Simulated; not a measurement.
Computed results, one entry a study.

## Effective band structure of Pb3HgF8 (Hg on 25 % of the Pb sites, one arrangement)

It takes space group Pm-3m (No. 221, cubic). The conventional cell has a = 5.830 Å, b = 5.830 Å, c = 5.830 Å, α = 90.00°, β = 90.00°, γ = 90.00°. Hg has 8 F at 2.46 Å nearest. Nearest to Pb lie 8 F at 2.55 Å. F has 1 Hg at 2.46 Å and 3 Pb at 2.55 Å nearest. It derives from PbF2. Farther neighbours and most contacts between anions are not listed.

```yaml
method: DFT, PBE, plane-wave PAW, default files, scalar-relativistic
program: unnamed code
settings_of_one_run: cutoff 420 eV, 4×4×4 k-mesh, Fermi-Dirac occupations, smearing width 0.02 eV, photon energies (21.2, 150, 250, 1486.7, 9251.7) eV, gaussian fwhm 0.2 eV, lorentzian fwhm at zero 0.2 eV, lorentzian slope 0.03 eV per eV, sample temperature 77 K, light unpolarised, analyser angle 54.7 deg from the beam (unpolarised) or the polarisation (linear), emission gaussian fwhm 0.8 eV, DOS method Gaussian, spectral half width 0.15 eV, supercell matrix ([-1, 1, 1], [1, -1, 1], [1, 1, -1]), paw
cost: 3 runs, 35 s in all on 4 threads of Arm Neoverse V1, shared host (the runs of this entry)
notes: The structure was built from a prototype and need not be the compound’s stable phase. The program’s warnings: gradients without spin orbit. At 1486.7 eV the valence spectrum has its highest listed peaks within 13 eV at 1.3 eV (Hg 5d), 3.2 eV (Hg 5d) and 4.7 eV (Hg 5d), and the deeper Pb 5d line at 14.4 eV is higher still (without the spin–orbit splitting that a measurement shows). Spin–orbit coupling is left out, which matters for the heavy atoms here. Semilocal Kohn–Sham gaps are too small.
least_gap_of_the_main_run_on_its_meshes_and_path: 3.05 eV
valence_top_among_the_solved_points: 0.00 eV, weight 0.25 at (0.00, 0.00, 0.50) of the small cell's zone
conduction_bottom_among_the_solved_points: 3.05 eV, weight 0.31 at (0.25, 0.50, 0.75) of the small cell's zone
weight_of_the_stored_levels_near_the_edges_6_ev_each_way_at_most_held_by_levels_of_under_half_a_state: 44 %, in 19.7 levels a point
strongest_listed_peak_within_13_ev_of_the_zero_at_1486p7_ev: 4.7 eV binding, mostly Hg 5d
strongest_listed_peak_within_13_ev_of_the_zero_at_21p2_ev: 1.9 eV binding, mostly F 2p
hg_5d_centre_of_the_filled_part: -3.92 eV (10.0 states an atom)
```

In Pb3HgF8 (Hg on 25 % of the Pb sites, one arrangement), 32 % of the unfolded weight of the stored levels near the edges (6 eV each way at most) lies in levels of weight 0.8 or more, which follow one band of the small cell, and 44 % in levels under 0.5; close or degenerate levels can share a band's weight without a visible splitting, and the cell has a gap of 3.05 eV. At 21.2 eV the valence spectrum has its highest listed peaks within 10.8 eV at 0.1 eV (F 2p), 1.9 eV (F 2p), 2.8 eV (F 2p) and 4.7 eV (Hg 5d).

[Logs are printed without paths, hosts, clocks, repeated set-up lines and the standing remarks that a program may print on its own settings, such as how far it seeks lower states.]

[Hosts, paths, dates, database ids (printed as entryN), source tags and the programs' standing remarks are cut or masked in the printed files.]

[Maps of the electrostatic potential energy from the program leave out the sawtooth potential of an applied field or a dipole correction, so their vacuum need not be flat; work functions include it.]
